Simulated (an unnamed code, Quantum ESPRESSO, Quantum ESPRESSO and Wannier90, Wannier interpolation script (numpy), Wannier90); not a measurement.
**2H MoSe2 monolayer: intrinsic spin Hall effect**

Wanted: a Wannier model of 2H MoSe2 monolayer with spin–orbit coupling and its spin Hall conductivity.

Method: PBE, plane waves, spinors with spin–orbit coupling; Wannier interpolation, in Quantum ESPRESSO and Wannier90.

### Step 1. The structure

The cell holds 3 atoms: 1 Mo and 2 Se. Cell: a = 3.491 Å, b = 3.491 Å, c = 16.550 Å, α = 90.0°, β = 90.0°, γ = 120.0°. own sheet built from covalent radii, 13 A of vacuum; start for a relaxation. Vacuum lies along c.

 

### Step 2. Coarse relaxation

The built sheet is only a guess, so atoms and in-plane cell are relaxed first, cheaply: no spin–orbit coupling and a coarse mesh. The height of the cell is held.

Input file input.yaml:

```yaml
crystal:
  lattice:
    - [3.49076, 0.0, 0.0]
    - [-1.74538, 3.023087, 0.0]
    - [0.0, 0.0, 16.55]
  atoms:
    - { symbol: Mo, position: [0.0, 0.0, 0.5] }
    - { symbol: Se, position: [0.33333333, 0.66666667, 0.60721453] }
    - { symbol: Se, position: [0.33333333, 0.66666667, 0.39278547] }
kpoints:
  mp_grid: { grid: [6, 6, 1] }
scf:
  occupations: { method: fermi_dirac, width: 0.05 }
  max_iter: 100
  lower_state_search: "off"
hamiltonian:
  xc: pbe
  pseudopotentials: { kind: paw, paw: { folder: soft_1 } }
relax:
  adjacent_minimum: "off"
  f_tol: 0.05
  max_steps: 40
  cell: { fix: [c, alpha, beta] }
```

The run is started by

```sh
$ dft run input.yaml --threads 4 --pin off --max-ram 10240MiB --backend cpu --events-out ev --progress --plain --runs-dir out
```

Numbers of over 12 decimals in the logs are rounded to 6 here.

The program printed:

```text
Engine: dft, aarch64-unknown-linux-gnu
Pseudopotentials: kind: paw
Pseudopotential: Mo, paw, valence charge 14, recommended cutoff 420 eV (normal), soft_1/Mo.paw
Pseudopotential: Se, paw, valence charge 16, recommended cutoff 420 eV (normal), soft_1/Se.paw
Functional definition: PBE
  parameter kappa = 0.804
  parameter beta = 0.066725
  exchange = pbe_x(kappa = kappa, mu = beta*pi^2/3)
[...]
F+E_penalty+E_count = -15896.28062149 eV   max|allowed force component| = 8.693e-3 eV/Å   (the final SCF, on the basis selected at the relaxed cell)
  cell:  # Å, volume = 157.9216 Å³
    - [3.319376, -1.9027426675391637e-17, 0]
    - [-1.659688, 2.874664, 0]
    - [0, 0, 16.55]
  atoms:
    - { symbol: Mo, position: [3.7007434429898756e-17, 3.2895496857430804e-17, 0.5] }
    - { symbol: Se, position: [0.333333, 0.666667, 0.600822] }
    - { symbol: Se, position: [0.333333, 0.666667, 0.399178] }
[key lines of the parts left out:]
SCF converged after 7 iterations
Free energy (F): -15896.280621 eV
Fermi energy:    1.934044 eV
P = ⅓ Tr σ = 0.0192 GPa (0.192 kbar)
```

Elapsed: 4.4 s, on 4 threads of Arm Neoverse V2, shared host; peak memory 0.42 GiB; 14 s of CPU time.

The steps of the relaxation:

| step | energy less that of the first step (eV) | largest force component (eV/Å) | pressure (GPa) | volume (Å³) |
| --- | --- | --- | --- | --- |
| 1 | 0.0000 | 1.9984 | -5.61 | 174.65 |
| 2 | -0.4108 | 0.9105 | 0.00 | 168.27 |
| 3 | -0.5307 | 0.1293 | 0.20 | 155.37 |
| 4 | -0.5370 | 0.0315 | -0.11 | 158.23 |
| 5 | -0.5371 | 0.0082 | 0.02 | 157.92 |
| 6* | -0.5363 | 0.0087 | 0.02 | 157.92 |

Relaxation steps marked * repeat the geometry before them on a plane-wave basis chosen anew for their cell, so energy and pressure can jump there.

Forces are held to the 12 operations that the run works with; a distortion that breaks them can't arise in this run.

| cell as run | before | after | change |
| --- | --- | --- | --- |
| a (Å) | 3.491 | 3.319 | -4.9 % |
| b (Å) | 3.491 | 3.319 | -4.9 % |

The atoms that moved most (Å, along periodic axes as changes of fractional coordinates times the final cell, across vacuum about the mean position):

| atom | dx | dy | dz | length |
| --- | --- | --- | --- | --- |
| Se2 | 0.000 | 0.000 | -0.106 | 0.106 |
| Se3 | 0.000 | 0.000 | 0.106 | 0.106 |

The relaxed structure:

```xyz
3
Lattice="3.3194 0.0000 0.0000 -1.6597 2.8747 0.0000 0.0000 0.0000 16.5500" Properties=species:S:1:pos:R:3
Mo    0.0000    0.0000    8.2750
Se    0.0000    1.9164    9.9436
Se    0.0000    1.9164    6.6064
```

### Step 3. Relaxation

A finer mesh and a tighter force limit finish the relaxation; a new start also renews the basis for the changed cell.

input.yaml, the sections that differ from step 2:

```yaml
crystal:
  lattice:
    - [3.3193762699, 0.0, 0.0]
    - [-1.6596881349, 2.8746641744, 0.0]
    - [0.0, 0.0, 16.55]
  atoms:
    - { symbol: Mo, position: [0.0, 0.0, 0.5] }
    - { symbol: Se, position: [0.3333333333, 0.6666666667, 0.6008222142] }
    - { symbol: Se, position: [0.3333333333, 0.6666666667, 0.3991777858] }
kpoints:
  mp_grid: { grid: [8, 8, 1] }
relax:
  adjacent_minimum: "off"
  f_tol: 0.01
  max_steps: 60
  cell: { fix: [c, alpha, beta] }
# scf, hamiltonian: as in step 2
```

The program printed:

```text
[...]
Crystal: 3 atoms, lattice volume = 157.922 Å³
Basis set: ecut = 420 eV, 3163 PW (Γ), exchange–correlation on 48×48×240 points (8 copies of the dense FFT grid, shifted against one another)
Bands: 28, of which v1, the nominal top of the filled ones, is band 23 counted from 1 (22 counted from 0)
Symmetry: 12 space group operations
[...]
k-points: 10 of 64 (time reversal used)
[...]
P = ⅓ Tr σ = 0.0165 GPa (0.165 kbar)
--- Relaxed structure (1 steps of the walk, 1 accepted, 1 SCFs on fresh bases) ---
[...]
cell:  # Å, volume = 157.9216 Å³
    - [3.319376, -2.886747149350873e-11, 0.0]
    - [-1.659688, 2.874664, 0.0]
    - [0.0, 0.0, 16.55]
  atoms:
    - { symbol: Mo, position: [0.0, -2.8783559898885975e-17, 0.5] }
    - { symbol: Se, position: [0.333333, 0.666667, 0.600822] }
    - { symbol: Se, position: [0.333333, 0.666667, 0.399178] }
[key lines of the parts left out:]
SCF converged after 6 iterations
Free energy (F): -15896.281582 eV
Fermi energy:    1.944848 eV
```

Elapsed: 1.8 s, on 4 threads; peak memory 0.42 GiB.

Little changed from the start: no atom moved by 0.005 Å and no cell edge by 0.1 %.

The relaxations use PAW potentials, the runs below norm-conserving ones.

### Step 4. The state with spin–orbit coupling

Without spin–orbit coupling the spin Hall conductivity of a non-magnetic crystal vanishes, so the run uses two-component states. It also sets the energy scale for the windows of the Wannier step.

Input file scf.in:

```
&control
  calculation = 'scf', prefix = 'w', outdir = './tmp', pseudo_dir = './pseudo'
/
&system
  ibrav = 0, nat = 3, ntyp = 2
  ecutwfc = 73
  occupations = 'smearing', smearing = 'fd', degauss = 0.003675
  nbnd = 59
  noncolin = .true., lspinorb = .true.
/
&electrons
  conv_thr = 1e-09, mixing_beta = 0.4, mixing_mode = 'plain', electron_maxstep = 100
/
CELL_PARAMETERS angstrom
 3.31937627 -0.00000000 0.00000000
 -1.65968813 2.87466417 0.00000000
 0.00000000 0.00000000 16.55000000
ATOMIC_SPECIES
 Mo 1.0 Mo.upf
 Se 1.0 Se.upf
ATOMIC_POSITIONS crystal
 Mo 0.00000000 -0.00000000 0.50000000
 Se 0.33333333 0.66666667 0.60082221
 Se 0.33333333 0.66666667 0.39917779
K_POINTS automatic
 7 7 1 0 0 0
```

The run is started by

```sh
$ OMP_NUM_THREADS=1 mpirun -n 4 pw.x -nk 4 -in scf.in > scf.out
```

The program printed:

```text
[excerpt: banner, timings and solver notes left out]
Program PWSCF v.7.5 starts
     bravais-lattice index     =            0
     lattice parameter (alat)  =       6.2727  a.u.
     unit-cell volume          =    1065.7079 (a.u.)^3
     number of atoms/cell      =            3
     number of atomic types    =            2
     number of electrons       =        46.00
     number of Kohn-Sham states=           59
     kinetic-energy cutoff     =      73.0000  Ry
     charge density cutoff     =     292.0000  Ry
     scf convergence threshold =      1.0E-09
     mixing beta               =       0.4000
     number of iterations used =            8  plain     mixing
     Exchange-correlation= PBE
                           (   1   4   3   4   0   0   0)
     Non magnetic calculation with spin-orbit
     celldm(1)=   6.272712  celldm(2)=   0.000000  celldm(3)=   0.000000
     celldm(4)=   0.000000  celldm(5)=   0.000000  celldm(6)=   0.000000
     crystal axes: (cart. coord. in units of alat)
               a(1) = (   1.000000  -0.000000   0.000000 )
               a(2) = (  -0.500000   0.866025   0.000000 )
               a(3) = (   0.000000   0.000000   4.985876 )
     reciprocal axes: (cart. coord. in units 2 pi/alat)
               b(1) = (  1.000000  0.577350 -0.000000 )
               b(2) = (  0.000000  1.154701 -0.000000 )
               b(3) = ( -0.000000 -0.000000  0.200567 )
     PseudoPot. # 1 for Mo read from file:
     ./pseudo/Mo.upf
     Pseudo is Norm-conserving + core correction, Zval = 14.0
     Generated using ONCVPSP code by D. R. Hamann
     PseudoPot. # 2 for Se read from file:
     ./pseudo/Se.upf
     Pseudo is Norm-conserving + core correction, Zval = 16.0
     Generated using ONCVPSP code by D. R. Hamann
     atomic species   valence    mass     pseudopotential
     Mo               14.00     1.00000     Mo( 1.00)
     Se               16.00     1.00000     Se( 1.00)
     12 Sym. Ops. (no inversion) found
   Cartesian axes
     site n.     atom                  positions (alat units)
         1        Mo     tau(   1) = (   0.0000000   0.0000000   2.4929382  )
         2        Se     tau(   2) = (  -0.0000000   0.5773503   2.9956253  )
         3        Se     tau(   3) = (  -0.0000000   0.5773503   1.9902511  )
     number of k points=     8  Fermi-Dirac smearing, width (Ry)=  0.0037
                       cart. coord. in units 2pi/alat
        k(    1) = (   0.0000000   0.0000000   0.0000000), wk =   0.0204082
[... cut ...]
    -3.3773  -3.3737  -2.7264  -2.6436  -2.1451  -2.1377  -1.4787  -1.4159
    -0.4730  -0.3979   0.0379   0.1272   0.8877   1.0221   3.2860   3.3308
     3.6867   3.7161   4.2580   4.3141   5.4615   5.4718   8.3119   8.3306
     8.8229   8.8597   8.9124
          k = 0.1429 0.5774 0.0000 ( 11204 PWs)   bands (ev):
   -59.2676 -59.2676 -46.4251 -46.4247 -46.4246 -46.4244 -46.3777 -46.3774
   -46.3767 -46.3760 -45.5405 -45.5401 -45.5400 -45.5399 -45.5021 -45.5015
   -45.5012 -45.5007 -45.4793 -45.4791 -45.4775 -45.4770 -35.1236 -35.1131
   -32.6918 -32.6795 -32.5923 -32.5903 -10.8446 -10.8183 -10.6659 -10.6640
    -3.8164  -3.7870  -3.2818  -3.2032  -2.1794  -2.1741  -1.4405  -1.3483
    -0.5217  -0.5149  -0.2753  -0.2747   1.1763   1.3183   3.3625   3.3958
     3.9371   4.0662   4.7306   4.7486   5.3670   5.4120   7.2579   7.2867
     9.7638   9.7675   9.8226
          k = 0.2857 0.4949 0.0000 ( 11198 PWs)   bands (ev):
   -59.2667 -59.2667 -46.4252 -46.4246 -46.4245 -46.4243 -46.3776 -46.3772
   -46.3769 -46.3759 -45.5406 -45.5400 -45.5399 -45.5398 -45.5025 -45.5015
   -45.5011 -45.5005 -45.4792 -45.4789 -45.4776 -45.4769 -35.1280 -35.1128
   -32.6839 -32.6591 -32.6162 -32.6121 -10.7750 -10.7363 -10.6117 -10.6091
    -3.3832  -3.2820  -3.2629  -3.2189  -2.0195  -2.0110  -1.7332  -1.7042
    -1.5442  -1.3940  -0.3916  -0.3720   1.2694   1.4330   3.1794   3.1800
     4.1642   4.1885   4.2311   4.3633   5.7088   5.7761   8.0027   8.0467
     8.8446   8.9111  10.0342
     the Fermi energy is     2.2835 ev
!    total energy              =    -625.54806729 Ry
     estimated scf accuracy    <          5.8E-11 Ry
     smearing contrib. (-TS)   =      -0.00000000 Ry
     internal energy E=F+TS    =    -625.54806729 Ry
     The total energy is F=E-TS. E is the sum of the following terms:
     one-electron contribution =   -2218.89943792 Ry
     hartree contribution      =    1106.48521501 Ry
     xc contribution           =    -117.46931463 Ry
     ewald contribution        =     604.33547026 Ry
     convergence has been achieved in  11 iterations
     XML data file, charge density, pseudopotentials, collected wavefunctions
     Called by init_run:
     Called by electrons:
     Called by c_bands:
     Called by *egterg:
     Called by h_psi:
     General routines
     Parallel routines
=------------------------------------------------------------------------------=
   JOB DONE.
=------------------------------------------------------------------------------=
=------------------------------------------------------------------------------=
   JOB DONE.
=------------------------------------------------------------------------------=
```

Read from the output:

```
Fermi energy : 2.284 eV
```

The run, held to time reversal, converged; its Fermi energy lies at 2.28 eV on this program's zero.

### Step 5. Reference path

A path that lies mostly off the mesh serves as the test of the interpolation.

Input file bands.in:

```
&control
  calculation = 'bands', prefix = 'w', outdir = './tmp', pseudo_dir = './pseudo', verbosity = 'low'
/
&system
  ibrav = 0, nat = 3, ntyp = 2
  ecutwfc = 73
  occupations = 'smearing', smearing = 'fd', degauss = 0.003675
  nbnd = 59
  noncolin = .true., lspinorb = .true.
/
&electrons
  conv_thr = 1e-09, mixing_beta = 0.4, mixing_mode = 'plain', electron_maxstep = 100, diago_full_acc = .true.
/
CELL_PARAMETERS angstrom
 3.31937627 -0.00000000 0.00000000
 -1.65968813 2.87466417 0.00000000
 0.00000000 0.00000000 16.55000000
ATOMIC_SPECIES
 Mo 1.0 Mo.upf
 Se 1.0 Se.upf
ATOMIC_POSITIONS crystal
 Mo 0.00000000 -0.00000000 0.50000000
 Se 0.33333333 0.66666667 0.60082221
 Se 0.33333333 0.66666667 0.39917779
K_POINTS crystal_b
4
 0.00000000 0.00000000 0.00000000 10
 0.50000000 0.00000000 0.00000000 10
 0.33333333 0.33333333 0.00000000 10
 0.00000000 0.00000000 0.00000000 10
```

The run is started by

```sh
$ OMP_NUM_THREADS=1 mpirun -n 4 pw.x -nk 4 -in bands.in > bands.out
```

The program printed:

```text
[excerpt: banner, timings and solver notes left out]
[banner, memory and clock lines left out]
     bravais-lattice index     =            0
     lattice parameter (alat)  =       6.2727  a.u.
     unit-cell volume          =    1065.7079 (a.u.)^3
     number of atoms/cell      =            3
     number of atomic types    =            2
     number of electrons       =        46.00
     number of Kohn-Sham states=           59
     kinetic-energy cutoff     =      73.0000  Ry
     charge density cutoff     =     292.0000  Ry
     Exchange-correlation= PBE
[...]
-46.3769 -46.3769 -45.5432 -45.5432 -45.5426 -45.5426 -45.5020 -45.5020
   -45.5001 -45.5001 -45.4794 -45.4794 -45.4792 -45.4792 -35.0478 -35.0478
   -32.6053 -32.6053 -32.4874 -32.4874 -12.6366 -12.6366 -11.6346 -11.6346
    -3.8319  -3.8319  -0.6464  -0.6464  -0.6058  -0.6058  -0.2549  -0.2549
     0.2669   0.2669   0.4658   0.4658   1.2963   1.2963   4.2231   4.2231
     4.4872   4.4872   4.4889   4.4889   4.7040   4.7040   6.1427   6.1427
     6.6881   6.6881   7.2530
     XML data file, pseudopotentials, collected wavefunctions
```

### Step 6. Non-self-consistent run

This interface needs every point of a uniform mesh, without symmetry, and many empty states for the outer window.

Input file nscf.in:

```
&control
  calculation = 'nscf', prefix = 'w', outdir = './tmp', pseudo_dir = './pseudo', verbosity = 'low'
/
&system
  ibrav = 0, nat = 3, ntyp = 2
  ecutwfc = 73
  occupations = 'smearing', smearing = 'fd', degauss = 0.003675
  nbnd = 122
  noncolin = .true., lspinorb = .true.
  nosym = .true., noinv = .true.
/
&electrons
  conv_thr = 1e-09, mixing_beta = 0.4, mixing_mode = 'plain', electron_maxstep = 100, diago_full_acc = .true.
/
CELL_PARAMETERS angstrom
 3.31937627 -0.00000000 0.00000000
 -1.65968813 2.87466417 0.00000000
 0.00000000 0.00000000 16.55000000
ATOMIC_SPECIES
 Mo 1.0 Mo.upf
 Se 1.0 Se.upf
ATOMIC_POSITIONS crystal
 Mo 0.00000000 -0.00000000 0.50000000
 Se 0.33333333 0.66666667 0.60082221
 Se 0.33333333 0.66666667 0.39917779
K_POINTS crystal
25
 0.0000000000 0.0000000000 0.0000000000 0.04000000
 0.0000000000 0.2000000000 0.0000000000 0.04000000
 0.0000000000 0.4000000000 0.0000000000 0.04000000
 ... (the rest of the uniform mesh)
```

The run is started by

```sh
$ OMP_NUM_THREADS=1 mpirun -n 4 pw.x -nk 4 -in nscf.in > nscf.out
```

The program printed:

```text
[excerpt: banner, timings and solver notes left out]
[banner, memory and clock lines left out]
     bravais-lattice index     =            0
     lattice parameter (alat)  =       6.2727  a.u.
     unit-cell volume          =    1065.7079 (a.u.)^3
     number of atoms/cell      =            3
     number of atomic types    =            2
     number of electrons       =        46.00
     number of Kohn-Sham states=          122
     kinetic-energy cutoff     =      73.0000  Ry
     charge density cutoff     =     292.0000  Ry
[...]
17.0019  17.0092  17.0886  17.0947  17.3430  17.3437  17.6152  17.6244
    18.9109  18.9231  19.4624  19.4770  19.6790  19.7206  20.0284  20.0331
    20.2953  20.3059  21.0503  21.0812  21.5797  21.5849  22.0332  22.0655
    22.0912  22.0917  22.6213  22.6421  22.7948  22.8013  23.6634  23.6729
    24.0739  24.1186
     the Fermi energy is     2.2776 ev
     (compare with:     2.2835 eV, computed in scf)
     XML data file, pseudopotentials, collected wavefunctions
```

### Step 7. The interface to Wannier90

Overlaps between neighbouring points give spreads and the position operator; the spin matrices serve the spin current.

Input file pw2wan.in:

```
&inputpp
  outdir = './tmp', prefix = 'w', seedname = 'w'
  write_mmn = .true., write_amn = .true., write_spn = .true., spn_formatted = .true.
/
```

The run is started by

```sh
$ OMP_NUM_THREADS=1 mpirun -n 4 pw2wannier90.x -in pw2wan.in > pw2wannier90.out
```

The program printed:

```text
[excerpt: banner, timings and solver notes left out]
[banner, memory and clock lines left out]
     Reading nscf_save data
     ./tmp/w.save/
     IMPORTANT: XC functional enforced from input :
     Exchange-correlation= PBE
                           (   1   4   3   4   0   0   0)
     Any further DFT definition will be discarded
     Please, verify this is what you really want
     Reading collected, re-writing distributed wavefunctions
      Spin CASE ( non-collinear )
  Wannier mode is: standalone
  -----------------
  *** Reading nnkp
  -----------------
[...]
0.000000    0.000000    2.492938  2  1  1    1.000000
[... cut ...]
  *** Compute  A projections
  Number of local k points =       25
  AMN calculated
  ---------------
  *** Compute  M
  ---------------
  Number of local k points =       25
  MMN calculated
  ------------------
  *** Compute  Spin
  ------------------
  Number of local k points =       25
  SPIN calculated
  *** Orbital terms are not computed
  *** SHC terms are not computed
  ----------------
  *** Write bands
  ----------------
  *** Plot info is not printed
  *** Parity info is not printed
  ------------
  *** Stop pp
  ------------
     Internal routines:
     Internal routines:
```

(Continued in part 2 of 3.)

[Logs and program files are shortened in this print: banners, set-up blocks, solver, clock and traceback lines can be left out without a mark of their own.]

[Logs are printed without paths, hosts, clocks, repeated set-up lines and the standing remarks that a program may print on its own settings, such as how far it seeks lower states.]

[Hosts, paths, dates, database ids (printed as entryN), source tags and the programs' standing remarks are cut or masked in the printed files.]

[Where a cell is said to come from a database of computed structures, the database is the Materials Project.]

[Lattice constants of own cells that a recipe calls measured were typed without a cited source.]
